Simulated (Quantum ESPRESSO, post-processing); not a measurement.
# 1T-ZrS2, 2 layers, AA stacking against a metal electrode, stepped through the charge of the slab, part 3 of 3

Wanted: a table for 1T-ZrS2, 2 layers, AA stacking against a metal electrode against the charge of the slab, and what can be fitted to it.

Quantum ESPRESSO 7.5; plane-wave DFT, PBE, GBRV ultrasoft pseudopotentials.

So far. Step 4 (SCF with pw.x, 1 ×10¹³ e/cm²): Inside the slab this potential holds the local part of the pseudopotentials, which can be repulsive at the nuclei; only its value in the vacuum has a meaning of its own. Step 5 (Ground state, -1.5 ×10¹³ e/cm²): Inside the slab this potential holds the local part of the pseudopotentials, which can be repulsive at the nuclei; only its value in the vacuum has a meaning of its own.

**6. Ground state, -3 ×10¹³ e/cm²**

File m0.esm.in:

```
&control
  prefix = 'm0.esm'
  outdir = './out'
  pseudo_dir = './pseudo'
  calculation = 'scf'
  tprnfor = .true.
/
&system
  ibrav = 0
  nat = 6
  ntyp = 2
  ecutwfc = 40
  ecutrho = 200
  occupations = 'smearing'
  smearing = 'fd'
  degauss = 0.004
  assume_isolated = 'esm'
  esm_bc = 'bc3'
  tot_charge = -0.03518
/
&electrons
  conv_thr = 1e-08
  mixing_beta = 0.4
  electron_maxstep = 120
  mixing_mode = 'plain'
  startingpot = 'file'
/
ATOMIC_SPECIES
  S   32.0600  s_pbe_v1.4.uspp.F.UPF
  Zr  91.2240  zr_pbe_v1.uspp.F.UPF
CELL_PARAMETERS angstrom
  3.64322079700000 0.00000000000000 0.00000000000000
  -1.82161039800000 3.15512176200000 0.00000000000000
  0.00000000000000 0.00000000000000 25.50160826000000
ATOMIC_POSITIONS crystal
  S   0.666666666700 0.333333333300 -0.091848608329
  Zr  0.000000000000 0.000000000000 -0.034585829929
  S   0.333333333300 0.666666666700 0.022563455771
  S   0.666666666700 0.333333333300 0.134289396771
  Zr  0.000000000000 0.000000000000 0.191438682471
  S   0.333333333300 0.666666666700 0.248701460871
K_POINTS automatic
  24 24 1 0 0 0
```

The run is started by

```
$ cp -r out/m1.esm.save out/m0.esm.save
$ OMP_NUM_THREADS=1 mpirun -n 4 pw.x -nk 4 -in m0.esm.in > m0.esm.out
```

What it wrote:

```text
[banner, memory and clock lines left out]
Program PWSCF v.7.5 starts
[...]
Message from routine setup:
[...]
number of electrons       =        48.04
     number of Kohn-Sham states=           29
     kinetic-energy cutoff     =      40.0000  Ry
     charge density cutoff     =     200.0000  Ry
[...]
number of k points=    61  Fermi-Dirac smearing, width (Ry)=  0.0040
[...]
Dense  grid:    94489 G-vectors     FFT dimensions: (  32,  32, 225)
[...]
The initial density is read from file :
[...]
negative rho (up, down):  1.259E-01 0.000E+00
     Starting wfcs are   42 randomized atomic wfcs
[...]
negative rho (up, down):  1.259E-01 0.000E+00
[...]
estimated scf accuracy    <       0.03086086 Ry
[...]
negative rho (up, down):  1.259E-01 0.000E+00
[...]
estimated scf accuracy    <       1.26682106 Ry
[...]
negative rho (up, down):  1.259E-01 0.000E+00
[...]
estimated scf accuracy    <       0.00937790 Ry
[...]
negative rho (up, down):  1.259E-01 0.000E+00
[...]
estimated scf accuracy    <       0.00184610 Ry
[...]
negative rho (up, down):  1.258E-01 0.000E+00
[...]
estimated scf accuracy    <       0.00241841 Ry
[...]
negative rho (up, down):  1.258E-01 0.000E+00
[...]
estimated scf accuracy    <       0.00172371 Ry
[...]
negative rho (up, down):  1.258E-01 0.000E+00
[...]
estimated scf accuracy    <       0.00088472 Ry
[...]
negative rho (up, down):  1.258E-01 0.000E+00
[...]
estimated scf accuracy    <       0.00009875 Ry
[...]
negative rho (up, down):  1.258E-01 0.000E+00
[...]
estimated scf accuracy    <       0.00012712 Ry
[...]
negative rho (up, down):  1.258E-01 0.000E+00
[...]
estimated scf accuracy    <       0.00005496 Ry
[...]
negative rho (up, down):  1.258E-01 0.000E+00
[...]
estimated scf accuracy    <       0.00013533 Ry
[...]
negative rho (up, down):  1.258E-01 0.000E+00
[...]
estimated scf accuracy    <       0.00373083 Ry
[...]
negative rho (up, down):  1.259E-01 0.000E+00
[...]
estimated scf accuracy    <       0.00411756 Ry
[...]
negative rho (up, down):  1.259E-01 0.000E+00
[...]
estimated scf accuracy    <       0.00357301 Ry
[...]
negative rho (up, down):  1.259E-01 0.000E+00
[...]
estimated scf accuracy    <       0.00950658 Ry
[...]
negative rho (up, down):  1.259E-01 0.000E+00
[...]
estimated scf accuracy    <       0.00702719 Ry
[...]
negative rho (up, down):  1.259E-01 0.000E+00
[...]
estimated scf accuracy    <       0.00209829 Ry
[...]
negative rho (up, down):  1.259E-01 0.000E+00
[...]
estimated scf accuracy    <       0.00001041 Ry
[...]
negative rho (up, down):  1.259E-01 0.000E+00
[...]
estimated scf accuracy    <       0.00000088 Ry
[...]
negative rho (up, down):  1.259E-01 0.000E+00
[...]
estimated scf accuracy    <       0.00000701 Ry
[...]
negative rho (up, down):  1.259E-01 0.000E+00
[...]
estimated scf accuracy    <       0.00000289 Ry
[...]
negative rho (up, down):  1.259E-01 0.000E+00
[...]
estimated scf accuracy    <       0.00000033 Ry
[...]
negative rho (up, down):  1.259E-01 0.000E+00
[...]
estimated scf accuracy    <       0.00000020 Ry
[...]
negative rho (up, down):  1.259E-01 0.000E+00
[...]
estimated scf accuracy    <       0.00000009 Ry
[...]
negative rho (up, down):  1.259E-01 0.000E+00
[...]
estimated scf accuracy    <       0.00000002 Ry
[...]
negative rho (up, down):  1.259E-01 0.000E+00
[...]
estimated scf accuracy    <       0.00000002 Ry
[...]
negative rho (up, down):  1.259E-01 0.000E+00
[...]
estimated scf accuracy    <       0.00000004 Ry
[...]
negative rho (up, down):  1.259E-01 0.000E+00
[...]
estimated scf accuracy    <       0.00000001 Ry
[...]
negative rho (up, down):  1.259E-01 0.000E+00
[...]
the Fermi energy is    -2.3408 ev
!    total energy              =    -295.39310380 Ry
     estimated scf accuracy    <          1.9E-09 Ry
     smearing contrib. (-TS)   =      -0.00040482 Ry
     internal energy E=F+TS    =    -295.39269898 Ry
[...]
one-electron contribution =  -23982.32660231 Ry
     hartree contribution      =   11989.51717011 Ry
     xc contribution           =     -69.41526057 Ry
     ewald contribution        =   11766.83199379 Ry
     convergence has been achieved in  29 iterations
     negative rho (up, down):  1.259E-01 0.000E+00
[...]
Total force =     0.009393     Total SCF correction =     0.000144
[...]
```

Elapsed: 4.9 min, on 4 MPI ranks of Intel Xeon Platinum 8488C (Sapphire Rapids), shared host; peak memory 0.94 GiB.

This step gave:

```
Fermi energy                                                   : -2.341 eV
vacuum line at the lower end of the cell, over the Fermi level : 5.467 eV
slope of the potential above                                   : -0.5541 eV/Å
vacuum line at the upper end of the cell, over the Fermi level : 2.340 eV
```

Inside the slab this potential holds the local part of the pseudopotentials, which can be repulsive at the nuclei; only its value in the vacuum has a meaning of its own.

**7. The series side by side**

The series in one table:

| the charge of the slab (positive: electrons removed) | electrode's level over the Fermi level (eV) | far face's level over the Fermi level (eV) | field in the gap (eV/Å) |
| --- | --- | --- | --- |
| -3 ×10¹³ e/cm² | 2.34 | 5.467 | -0.5541 |
| -1.5 ×10¹³ e/cm² | 3.894 | 5.481 | -0.277 |
| 0 ×10¹³ e/cm² | 5.898 | 5.899 | 6.325e-06 |
| 1 ×10¹³ e/cm² | 7.381 | 6.305 | 0.1848 |
| 2 ×10¹³ e/cm² | 8.451 | 6.32 | 0.3695 |
| 3 ×10¹³ e/cm² | 9.502 | 6.316 | 0.5541 |
| 4.5 ×10¹³ e/cm² | 11.07 | 6.314 | 0.8313 |
| 6 ×10¹³ e/cm² | 12.63 | 6.3 | 1.108 |
| 7 ×10¹³ e/cm² | 13.67 | 6.293 | 1.293 |
| 8 ×10¹³ e/cm² | 14.71 | 6.282 | 1.478 |

**8. A check by hand**

Last interval: C = Δσ/ΔV = 0.00102 e/Å² / 1.038 V × 1602 = 1.57 µF/cm².

**9. Summary of results**

```
mean capacitance at positive charge : 1.50 μF/cm²
effective gap ε₀/C                  : 5.92 Å
top atoms to electrode              : 6.41 Å
```

In words: The series holds 10 members; mean capacitance at positive charge: 1.50 μF/cm²; effective gap ε₀/C: 5.92 Å; top atoms to electrode: 6.41 Å (PBE, GBRV ultrasoft). Interval by interval C lies between 1.10 and 1.58 µF/cm², least between 0 and 1×10¹³ e/cm², where the slab has few states at the Fermi level. The far face's level moves by 0.85 eV over the series, so the slab's own states take part of the voltage. The labels count charge on the starting cell; on the relaxed cell the densities are 1.020 times as large. Vacuum fills the gap; ions don't answer the charge; added electrons can spill towards the electrode at the most negative charges.

[Logs are printed without paths, hosts, clocks, repeated set-up lines and the standing remarks that a program may print on its own settings, such as how far it seeks lower states.]

[Hosts, paths, dates, database ids (printed as entryN), source tags and the programs' standing remarks are cut or masked in the printed files.]

[Maps of the electrostatic potential energy from the unnamed code leave out the sawtooth potential of an applied field or a dipole correction, so their vacuum need not be flat; planar profiles and work functions include it.]
